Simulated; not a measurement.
# Simulated STM of Cu(100)-(2x1)-Ge surface alloy

Aim: Tersoff-Hamann images and vacuum spectra of Cu(100)-(2x1)-Ge surface alloy.

Method: plane-wave DFT, PBE, built-in PAW, in the first sound run; inputs show where later runs differ.

## (1) The starting structure

The cell holds 8 atoms: 7 Cu and 1 Ge. Cell: a = 5.105 Å, b = 2.553 Å, c = 22.715 Å, α = 90.0°, β = 90.0°, γ = 90.0°. Vacuum lies along c.

## (2) Relaxation

The structure is relaxed first, because levels and dipoles at a surface follow the positions of the outer atoms.

input.yaml

```yaml
crystal:
  lattice:
    - [5.1053109602, 0.0, 0.0]
    - [0.0, 2.5526554801, 0.0]
    - [0.0, 0.0, 22.715]
  atoms:
    - { symbol: Cu, position: [0.25, 0.5, 0.3742020691] }
    - { symbol: Cu, position: [0.75, 0.5, 0.3742020691] }
    - { symbol: Cu, position: [0.0, 0.0, 0.4536649791] }
    - { symbol: Cu, position: [0.5, 0.0, 0.4536649791] }
    - { symbol: Cu, position: [0.25, 0.5, 0.5331278891] }
    - { symbol: Cu, position: [0.75, 0.5, 0.5331278891] }
    - { symbol: Cu, position: [0.0, 0.0, 0.612590799] }
    - { symbol: Ge, position: [0.5, 0.0, 0.6257979309] }
kpoints:
  mp_grid: { grid: [6, 11, 1] }
hamiltonian:
  xc: pbe
scf:
  occupations: { method: fermi_dirac, width: 0.1 }
  convergence: { dr2_threshold: 1.0e-08 }
efield:
  axis: 3
  dipole_correction: true
  ramp_position: 0.97
  ramp_width: 0.06
relax:
  f_tol: 0.015
  max_steps: 90
  constraints: [{ sites: [0, 1, 2, 3] }]
output:
  write_potential: true
  write_density: true
  volumetric_format: npy
```

Command:

```bash
$ dft run input.yaml --threads 4 --pin off --max-ram 6144MiB --backend cpu --events-out ev --progress --plain --runs-dir out
```

Numbers of over 12 decimals in the logs are rounded to 6 here.

Log:

```text
Engine: dft, x86_64-unknown-linux-gnu
Pseudopotentials: kind: paw
Pseudopotential: Cu, paw, valence charge 19, recommended cutoff 420 eV (normal), Cu.paw
Pseudopotential: Ge, paw, valence charge 14, recommended cutoff 420 eV (normal), Ge.paw
Functional definition: PBE
  parameter kappa = 0.804
  parameter beta = 0.066725
  exchange = pbe_x(kappa = kappa, mu = beta*pi^2/3)
  correlation = pbe_c(beta = beta)
Crystal: 8 atoms, lattice volume = 296.024 Å³
Basis set: ecut = 420 eV, 5803 PW (Γ), exchange–correlation on 72×36×320 points (8 copies of the dense FFT grid, shifted against one another)
Bands: 89, of which v1, the nominal top of the filled ones, is band 74 counted from 1 (73 counted from 0)
Symmetry: 4 space group operations
Space group: Pmm2 (ITA 25), of the structure as read, at distance tolerance 6.7e-5 Å
k-points: 24 of 66
Non-local potential: Cu, projectors of the file, l = 0: 3, l = 1: 2, l = 2: 3, l = 3: 1
Non-local potential: Ge, projectors of the file, l = 0: 2, l = 1: 2, l = 2: 3, l = 3: 1
PAW form: soft (Blöchl's): semilocal exchange-correlation on the pseudo side does not see the compensation charge
PAW one-centre angular grid: Cu, 590 points (default); XC on 64 Gauss nodes
PAW one-centre angular grid: Ge, 590 points (default); XC on 64 Gauss nodes
Initial density: superposition of atomic densities (neutral atoms: chi_scale 0, normalization atom), corrected by the library's trained network
Initial wavefunctions: pseudopotential atomic-orbital guess
Functional: x = pbe(κ = 0.804, μ = 0.219515), c = pbe(β = 0.066725)
SCF iter   1: F=—  HF=-50669.141981 eV  |F-HF|=—  |Δ(HF+E_count)|=         —  Δρ=2.25e-3  dr2=4.91e-2  ethr=1.77e-3  p=0.015 e·Å  D=9.36e-3 V/Å  ΔV_dip=-0.21 eV  dr2_dipole=1.23e-3  V_vac-E_F(+/−)=4.28/4.49 eV  ⟨swp⟩=7.8  Hψ=9086  notcnv=0  defer=65
efield: sawtooth ramp at fractional position 0.9700 (set: `efield.ramp_position`, or a place that a band, a saddle search or an elastic batch's reference lends), width 0.0600; the density the first Hamiltonian is built on has a dipole p = 0.015 e·Å; the dipole correction subtracts the counter field D = 9.36e-3 V/Å, which shifts the + side's vacuum level by -0.21 eV against the − side's; the planar-averaged density in the ramp window peaks in size at 4.5e-5 e/Å³
preconditioner: auto → LDOS  [metal: Δε(μ)=0.039 eV  Ē_g=10.371 eV  σ=0.100 eV  W_gap=0.10  n_scr=46 (ndim 8)  ℏωp=20.6 eV  f_vac=0.616  D(μ)=2.55/eV (n_scr^D=10)  β→1.0]
SCF iter   2: F=—  HF=-50669.158574 eV  |F-HF|=—  |Δ(HF+E_count)|=   1.66e-2  Δρ=4.47e-3  dr2=4.18e-2  ethr=3.34e-5  p=0.007 e·Å  D=4.14e-3 V/Å  ΔV_dip=-0.09 eV  dr2_dipole=1.64e-5  V_vac-E_F(+/−)=4.44/4.54 eV  ⟨swp⟩=2.9  Hψ=4745  notcnv=0  defer=136
SCF iter   3: F=—  HF=-50669.158143 eV  |F-HF|=—  |Δ(HF+E_count)|=   4.32e-4  Δρ=4.46e-3  dr2=3.14e-2  ethr=2.84e-5  p=0.008 e·Å  D=4.65e-3 V/Å  ΔV_dip=-0.11 eV  dr2_dipole=1.35e-5  V_vac-E_F(+/−)=4.42/4.52 eV  ⟨swp⟩=2.0  Hψ=3998  notcnv=0  defer=136
SCF iter   4: F=—  HF=-50669.150760 eV  |F-HF|=—  |Δ(HF+E_count)|=   7.38e-3  Δρ=1.36e-3  dr2=3.22e-3  ethr=2.14e-5  p=0.007 e·Å  D=4.13e-3 V/Å  ΔV_dip=-0.09 eV  dr2_dipole=1.12e-5  V_vac-E_F(+/−)=4.40/4.50 eV  ⟨swp⟩=2.0  Hψ=2727  notcnv=0  defer=136
SCF iter   5: F=—  HF=-50669.149830 eV  |F-HF|=—  |Δ(HF+E_count)|=   9.31e-4  Δρ=3.49e-4  dr2=2.56e-4  ethr=2.19e-6  p=0.007 e·Å  D=4.22e-3 V/Å  ΔV_dip=-0.10 eV  dr2_dipole=6.22e-7  V_vac-E_F(+/−)=4.40/4.50 eV  ⟨swp⟩=2.2  Hψ=3799  notcnv=0  defer=136
SCF iter   6: F=—  HF=-50669.149795 eV  |F-HF|=—  |Δ(HF+E_count)|=   3.52e-5  Δρ=8.25e-5  dr2=2.47e-5  ethr=1.74e-7  p=0.007 e·Å  D=4.21e-3 V/Å  ΔV_dip=-0.10 eV  dr2_dipole=2.81e-6  V_vac-E_F(+/−)=4.41/4.50 eV  ⟨swp⟩=2.5  Hψ=3650  notcnv=0  defer=136
SCF iter   7: F=—  HF=-50669.149840 eV  |F-HF|=—  |Δ(HF+E_count)|=   4.57e-5  Δρ=4.73e-5  dr2=4.67e-6  ethr=1.68e-8  p=0.007 e·Å  D=4.24e-3 V/Å  ΔV_dip=-0.10 eV  dr2_dipole=8.69e-8  V_vac-E_F(+/−)=4.40/4.50 eV  ⟨swp⟩=3.0  Hψ=3851  notcnv=0  defer=136
SCF iter   8: F=—  HF=-50669.149911 eV  |F-HF|=—  |Δ(HF+E_count)|=   7.06e-5  Δρ=2.65e-5  dr2=1.69e-6  ethr=3.18e-9  p=0.007 e·Å  D=4.23e-3 V/Å  ΔV_dip=-0.10 eV  dr2_dipole=9.54e-9  V_vac-E_F(+/−)=4.41/4.50 eV  ⟨swp⟩=2.0  Hψ=2937  notcnv=0  defer=136
SCF iter   9: F=—  HF=-50669.149911 eV  |F-HF|=—  |Δ(HF+E_count)|=   4.02e-7  Δρ=8.71e-6  dr2=1.98e-7  ethr=1.15e-9  p=0.007 e·Å  D=4.25e-3 V/Å  ΔV_dip=-0.10 eV  dr2_dipole=2.89e-9  V_vac-E_F(+/−)=4.40/4.50 eV  ⟨swp⟩=2.0  Hψ=2582  notcnv=0  defer=136
SCF iter  10: F=—  HF=-50669.149912 eV  |F-HF|=—  |Δ(HF+E_count)|=   4.41e-7  Δρ=3.73e-6  dr2=2.37e-8  ethr=1.34e-10  p=0.007 e·Å  D=4.26e-3 V/Å  ΔV_dip=-0.10 eV  dr2_dipole=5.45e-11  V_vac-E_F(+/−)=4.40/4.50 eV  ⟨swp⟩=2.0  Hψ=2974  notcnv=0  defer=136
SCF iter  11: F=-50669.149912 eV  HF=-50669.149912 eV  |F-HF|=6.23e-8  |Δ(HF+E_count)|=   9.05e-8  Δρ=1.29e-6  dr2=2.89e-9  ethr=6.80e-12  p=0.007 e·Å  D=4.27e-3 V/Å  ΔV_dip=-0.10 eV  dr2_dipole=7.76e-11  V_vac-E_F(+/−)=4.40/4.50 eV  ⟨swp⟩=9.2  Hψ=13894  notcnv=0
SCF 1 converged in 11 iterations: F = -50669.149912 eV  dr2 = 2.89e-9
  greatest PAW one-centre occupation: 1.000 electrons in one spin orbital (limit 2), on the Cu atom at site 1 (counted from 0), in its partial waves of l = 0
relax step   1: F+E_penalty+E_count = -50669.14991197 eV  Δ(F+E_penalty+E_count) = +0.000e0 eV  max|allowed force component| = 2.113e-1 eV/Å  Δτ_max = 0.0000 Å  (11 SCF iters, accepted)
Initial density: handed on by an earlier stage of this run
Initial wavefunctions: those handed on with the density
iter 1 solved again at ethr=1.08e-6 eV; its pass at ethr=3.10e-3 eV (dr2=1.59e-3 eV) is discarded
SCF iter   1: F=—  HF=-50669.156717 eV  |F-HF|=—  |Δ(HF+E_count)|=         —  Δρ=8.22e-4  dr2=1.63e-3  ethr=1.08e-6  p=0.007 e·Å  D=4.27e-3 V/Å  ΔV_dip=-0.10 eV  dr2_dipole=1.38e-4  V_vac-E_F(+/−)=4.41/4.50 eV  ⟨swp⟩=2.8  Hψ=6619  notcnv=0  defer=138
efield: sawtooth ramp at fractional position 0.9700 (set: `efield.ramp_position`, or a place that a band, a saddle search or an elastic batch's reference lends), width 0.0600; the density the first Hamiltonian is built on has a dipole p = 0.007 e·Å; the dipole correction subtracts the counter field D = 4.27e-3 V/Å, which shifts the + side's vacuum level by -0.10 eV against the − side's; the planar-averaged density in the ramp window peaks in size at 3.9e-5 e/Å³
preconditioner: auto → LDOS  [metal: Δε(μ)=0.045 eV  Ē_g=10.409 eV  σ=0.100 eV  W_gap=0.11  n_scr=46 (ndim 8)  ℏωp=20.6 eV  f_vac=0.617  D(μ)=2.56/eV (n_scr^D=10)  β→1.0]
[...]
SCF iter   7: F=—  HF=-50669.156359 eV  |F-HF|=—  |Δ(HF+E_count)|=   6.11e-7  Δρ=4.87e-6  dr2=5.90e-8  ethr=2.56e-10  p=0.006 e·Å  D=3.93e-3 V/Å  ΔV_dip=-0.09 eV  dr2_dipole=1.99e-9  V_vac-E_F(+/−)=4.41/4.50 eV  ⟨swp⟩=3.2  Hψ=4029  notcnv=0  defer=138
SCF iter   8: F=—  HF=-50669.156359 eV  |F-HF|=—  |Δ(HF+E_count)|=   1.89e-7  Δρ=3.26e-6  dr2=2.21e-8  ethr=4.02e-11  p=0.006 e·Å  D=3.93e-3 V/Å  ΔV_dip=-0.09 eV  dr2_dipole=4.62e-10  V_vac-E_F(+/−)=4.41/4.50 eV  ⟨swp⟩=2.1  Hψ=3046  notcnv=0  defer=138
SCF iter   9: F=-50669.156359 eV  HF=-50669.156359 eV  |F-HF|=1.33e-8  |Δ(HF+E_count)|=   2.06e-8  Δρ=1.64e-6  dr2=7.07e-9  ethr=6.80e-12  p=0.006 e·Å  D=3.93e-3 V/Å  ΔV_dip=-0.09 eV  dr2_dipole=3.80e-10  V_vac-E_F(+/−)=4.41/4.50 eV  ⟨swp⟩=9.2  Hψ=13807  notcnv=0
SCF 2 converged in 9 iterations: F = -50669.156359 eV  dr2 = 7.07e-9
relax step   2: F+E_penalty+E_count = -50669.15635943 eV  Δ(F+E_penalty+E_count) = -6.447e-3 eV  max|allowed force component| = 1.245e-1 eV/Å  Δτ_max = 0.0178 Å  (9 SCF iters, accepted)
SCF iter   1: F=—  HF=-50669.160648 eV  |F-HF|=—  |Δ(HF+E_count)|=         —  Δρ=1.36e-3  dr2=3.76e-3  ethr=1.82e-5  p=0.006 e·Å  D=3.93e-3 V/Å  ΔV_dip=-0.09 eV  dr2_dipole=2.64e-4  V_vac-E_F(+/−)=4.41/4.50 eV  ⟨swp⟩=3.6  Hψ=4644  notcnv=0  defer=138
efield: sawtooth ramp at fractional position 0.9700 (set: `efield.ramp_position`, or a place that a band, a saddle search or an elastic batch's reference lends), width 0.0600; the density the first Hamiltonian is built on has a dipole p = 0.006 e·Å; the dipole correction subtracts the counter field D = 3.93e-3 V/Å, which shifts the + side's vacuum level by -0.09 eV against the − side's; the planar-averaged density in the ramp window peaks in size at 3.6e-5 e/Å³
preconditioner: auto → LDOS  [metal: Δε(μ)=0.048 eV  Ē_g=10.414 eV  σ=0.100 eV  W_gap=0.12  n_scr=46 (ndim 8)  ℏωp=20.6 eV  f_vac=0.617  D(μ)=2.55/eV (n_scr^D=10)  β→1.0]
SCF iter   2: F=—  HF=-50669.159456 eV  |F-HF|=—  |Δ(HF+E_count)|=   1.19e-3  Δρ=6.40e-4  dr2=1.06e-3  ethr=2.56e-6  p=0.006 e·Å  D=3.81e-3 V/Å  ΔV_dip=-0.09 eV  dr2_dipole=1.18e-4  V_vac-E_F(+/−)=4.41/4.50 eV  ⟨swp⟩=2.0  Hψ=4303  notcnv=0  defer=138
SCF iter   3: F=—  HF=-50669.159489 eV  |F-HF|=—  |Δ(HF+E_count)|=   3.38e-5  Δρ=7.81e-4  dr2=1.10e-3  ethr=7.19e-7  p=0.005 e·Å  D=3.33e-3 V/Å  ΔV_dip=-0.08 eV  dr2_dipole=3.83e-6  V_vac-E_F(+/−)=4.43/4.50 eV  ⟨swp⟩=2.0  Hψ=3847  notcnv=0  defer=138
SCF iter   4: F=—  HF=-50669.159309 eV  |F-HF|=—  |Δ(HF+E_count)|=   1.81e-4  Δρ=1.62e-4  dr2=6.58e-5  ethr=7.19e-7  p=0.006 e·Å  D=3.40e-3 V/Å  ΔV_dip=-0.08 eV  dr2_dipole=3.98e-6  V_vac-E_F(+/−)=4.42/4.50 eV  ⟨swp⟩=2.0  Hψ=2838  notcnv=0  defer=138
SCF iter   5: F=—  HF=-50669.159345 eV  |F-HF|=—  |Δ(HF+E_count)|=   3.65e-5  Δρ=1.10e-4  dr2=2.17e-5  ethr=4.47e-8  p=0.006 e·Å  D=3.48e-3 V/Å  ΔV_dip=-0.08 eV  dr2_dipole=6.51e-7  V_vac-E_F(+/−)=4.42/4.50 eV  ⟨swp⟩=2.4  Hψ=3340  notcnv=0  defer=138
SCF iter   6: F=—  HF=-50669.159343 eV  |F-HF|=—  |Δ(HF+E_count)|=   2.21e-6  Δρ=2.09e-5  dr2=7.86e-7  ethr=1.48e-8  p=0.006 e·Å  D=3.49e-3 V/Å  ΔV_dip=-0.08 eV  dr2_dipole=2.27e-9  V_vac-E_F(+/−)=4.42/4.50 eV  ⟨swp⟩=2.0  Hψ=2822  notcnv=0  defer=138
SCF iter   7: F=—  HF=-50669.159413 eV  |F-HF|=—  |Δ(HF+E_count)|=   7.05e-5  Δρ=1.13e-5  dr2=2.80e-7  ethr=5.35e-10  p=0.006 e·Å  D=3.51e-3 V/Å  ΔV_dip=-0.08 eV  dr2_dipole=1.33e-8  V_vac-E_F(+/−)=4.42/4.50 eV  ⟨swp⟩=2.1  Hψ=3802  notcnv=0  defer=138
SCF iter   8: F=—  HF=-50669.159413 eV  |F-HF|=—  |Δ(HF+E_count)|=   1.49e-7  Δρ=7.43e-6  dr2=1.09e-7  ethr=1.90e-10  p=0.006 e·Å  D=3.50e-3 V/Å  ΔV_dip=-0.08 eV  dr2_dipole=2.41e-9  V_vac-E_F(+/−)=4.42/4.50 eV  ⟨swp⟩=2.0  Hψ=2865  notcnv=0  defer=138
SCF iter   9: F=-50669.159414 eV  HF=-50669.159413 eV  |F-HF|=2.38e-8  |Δ(HF+E_count)|=   2.74e-9  Δρ=2.09e-6  dr2=9.31e-9  ethr=6.80e-12  p=0.006 e·Å  D=3.51e-3 V/Å  ΔV_dip=-0.08 eV  dr2_dipole=1.31e-10  V_vac-E_F(+/−)=4.42/4.50 eV  ⟨swp⟩=8.1  Hψ=15268  notcnv=0
SCF 3 converged in 9 iterations: F = -50669.159414 eV  dr2 = 9.31e-9
relax step   3: F+E_penalty+E_count = -50669.15941351 eV  Δ(F+E_penalty+E_count) = -3.054e-3 eV  max|allowed force component| = 7.091e-3 eV/Å  Δτ_max = 0.0213 Å  (9 SCF iters, accepted)
NSCF: frozen V_eff on 24 k-points
the band table was solved once a step of the walk had ended and its energy, with any forces and stress, was formed, with the checks that follow a solve (11446 applications of the Hamiltonian). They found nothing against the state; the energy, forces and stress were not computed again (output.eigenvalues in the input reference)
WARN: The output density's exchange-correlation potential varies sharply where the density is thin. Do not read a vacuum level from v_tot or v_xc, or from such a field of the output density. On a cell that repeats whose density bears no net charge and no dipole along the vacuum's axis use v_es (v_loc + v_h of the components); under efield.dipole_correction with no amplitude use v_es + v_field, which holds any externa [...]
SCF converged after 9 iterations
Free energy (F): -50669.159414 eV
Harris-Foulkes:  -50669.159413 eV  (|F-HF|=2.38e-8)
Internal energy: -50669.073177 eV  (E = F + TS)
E sigma→0 (E₀):  -50669.116295 eV
Entropy (-TS):   -0.086236 eV (-10.780 meV/atom)
Fermi energy:    2.489878 eV
Dipole field:    D = 0.003493 V/Å  (p = 0.005714 e·Å, saw-weighted, corrected)
Work function:   Φ+ = 4.4209 eV   Φ− = 4.5002 eV
Levels:          The Fermi level and band energies are counted from a zero that moves with the ramp; work functions are not
--- Per-component energies (eV) ---
  E_band       = -4629.610122
  E_kinetic    = 2208.458353
  E_local      = -299050.370264  (includes V_loc(G=0)·N_el)
  E_nonlocal   = 3157.714584
  E_hartree    = 146707.504480
  E_xc         = -698.003193
  E_vxc        = -867.326997  (∫ρ·V_xc dr)
  E_paw        = -13669.360163  (= ΣΔE_a)
  E_vpaw       = -3493.210867  (= ΣTr[D̂ρ^β])
  E_aug_tail   = 0.002367  (compensation charges beyond the density's cutoff)
  E_efield     = 0.000010  (sawtooth field / dipole correction)
  E_vefield    = 0.105956  (∫n·V_field dr)
  E_ewald      = 110674.980648
  E_smearing   = -0.086236  (= −TS)
  E_closure    = -0.000000  (closes the sum)
  Σ components = -50669.159414   (vs F -50669.159414, Δ=0.00e0)
--- Forces (eV/Å), atoms counted from 1 ---
  atom   1  Cu     0.03633728     0.00000000     0.13603947
  atom   2  Cu    -0.03633728     0.00000000     0.13603947
  atom   3  Cu     0.00000000     0.00000000    -0.10624908
  atom   4  Cu     0.00000000     0.00000000    -0.16765566
  atom   5  Cu     0.00110443     0.00000000     0.00169530
  atom   6  Cu    -0.00110443     0.00000000     0.00169530
  atom   7  Cu     0.00000000     0.00000000    -0.00709114
  atom   8  Ge     0.00000000     0.00000000     0.00551574
  max |Σ_I F_I| component: 1.06e-5 eV/Å
--- Band table (eV; the first three rows and the last of 24) ---
  k-point 0: bands = [... 70 lower, 0.9796, 1.0391, 1.0609, 1.0649, 2.1852, 2.4719, 2.8209, 3.4607, ... 11 higher]
  k-point 1: bands = [... 70 lower, 1.0371, 1.0535, 1.1726, 1.3356, 2.3881, 2.7521, 3.1882, 3.7290, ... 11 higher]
  k-point 2: bands = [... 70 lower, 1.0211, 1.4554, 1.6497, 1.7233, 2.9303, 3.3870, 4.0249, 4.5092, ... 11 higher]
  k-point 23: bands = [... 70 lower, 1.9855, 2.5519, 3.0209, 3.7756, 3.9176, 4.4678, 4.7437, 5.1319, ... 11 higher]
--- Relaxed structure (3 steps of the walk, 3 accepted, 0 SCFs on fresh bases) ---
  F+E_penalty+E_count = -50669.15941351 eV   max|allowed force component| = 7.091e-3 eV/Å
  atoms:
    - { symbol: Cu, position: [0.25, 0.5, 0.3742020691] }
    - { symbol: Cu, position: [0.750000, 0.5, 0.3742020691] }
    - { symbol: Cu, position: [0.0, 0.0, 0.453665] }
    - { symbol: Cu, position: [0.5, 0.0, 0.453665] }
    - { symbol: Cu, position: [0.252030, 0.5, 0.534536] }
    - { symbol: Cu, position: [0.747970, 0.5, 0.534536] }
    - { symbol: Cu, position: [0.0, 0.0, 0.613028] }
    - { symbol: Ge, position: [0.5, 0.0, 0.624704] }
```

The job ended after 55 s (4 threads of AMD EPYC 7B13 (Zen 3), shared host; peak memory 1.2 GiB; 3.5 min of CPU time).

Step by step:

```csv
step,energy less that of the first step (eV),largest force component (eV/Å)
1,0.0000,0.2113
2,-0.0064,0.1245
3,-0.0095,0.0071
```

Forces are held to the 4 operations that the run works with; a distortion that breaks them can't arise in this run.

The atoms that moved most (Å):

```csv
atom,dx,dy,dz,length
Cu6,-0.010,0.000,0.032,0.034
Cu5,0.010,0.000,0.032,0.034
Ge8,0.000,0.000,-0.025,0.025
Cu7,0.000,0.000,0.010,0.010
```

The relaxed structure:

```cif
data_structure
_symmetry_space_group_name_H-M 'P 1'
_symmetry_Int_Tables_number 1
_cell_length_a 5.1053
_cell_length_b 2.5527
_cell_length_c 22.7150
_cell_angle_alpha 90.000
_cell_angle_beta 90.000
_cell_angle_gamma 90.000
_cell_volume 296.02
loop_
_atom_site_label
_atom_site_type_symbol
_atom_site_fract_x
_atom_site_fract_y
_atom_site_fract_z
_atom_site_occupancy
Cu1 Cu 0.25000 0.50000 0.37420 1
Cu2 Cu 0.75000 0.50000 0.37420 1
Cu3 Cu 0.00000 0.00000 0.45366 1
Cu4 Cu 0.50000 0.00000 0.45366 1
Cu5 Cu 0.25203 0.50000 0.53454 1
Cu6 Cu 0.74797 0.50000 0.53454 1
Cu7 Cu 0.00000 0.00000 0.61303 1
Ge8 Ge 0.50000 0.00000 0.62470 1
```

Numbers from this step:

```
energy at zero smearing        : -50669.1163 eV
work function, upper face      : 4.421 eV
work function, lower face      : 4.500 eV
dipole along the normal        : 0.005714 e·Å
step between the vacuum levels : -0.07933 eV
```

The relaxation took 3 steps and lowered the energy by 0.0095 eV; the largest force on the free atoms ends at 0.0071 eV/Å.

The work function of the upper face is 4.42 eV.

(Continued in part 2 of 3.)

[Logs are printed without paths, hosts, clocks, repeated set-up lines and the standing remarks that a program may print on its own settings, such as how far it seeks lower states.]

[Hosts, paths, dates, database ids (printed as entryN), source tags and the programs' standing remarks are cut or masked in the printed files.]
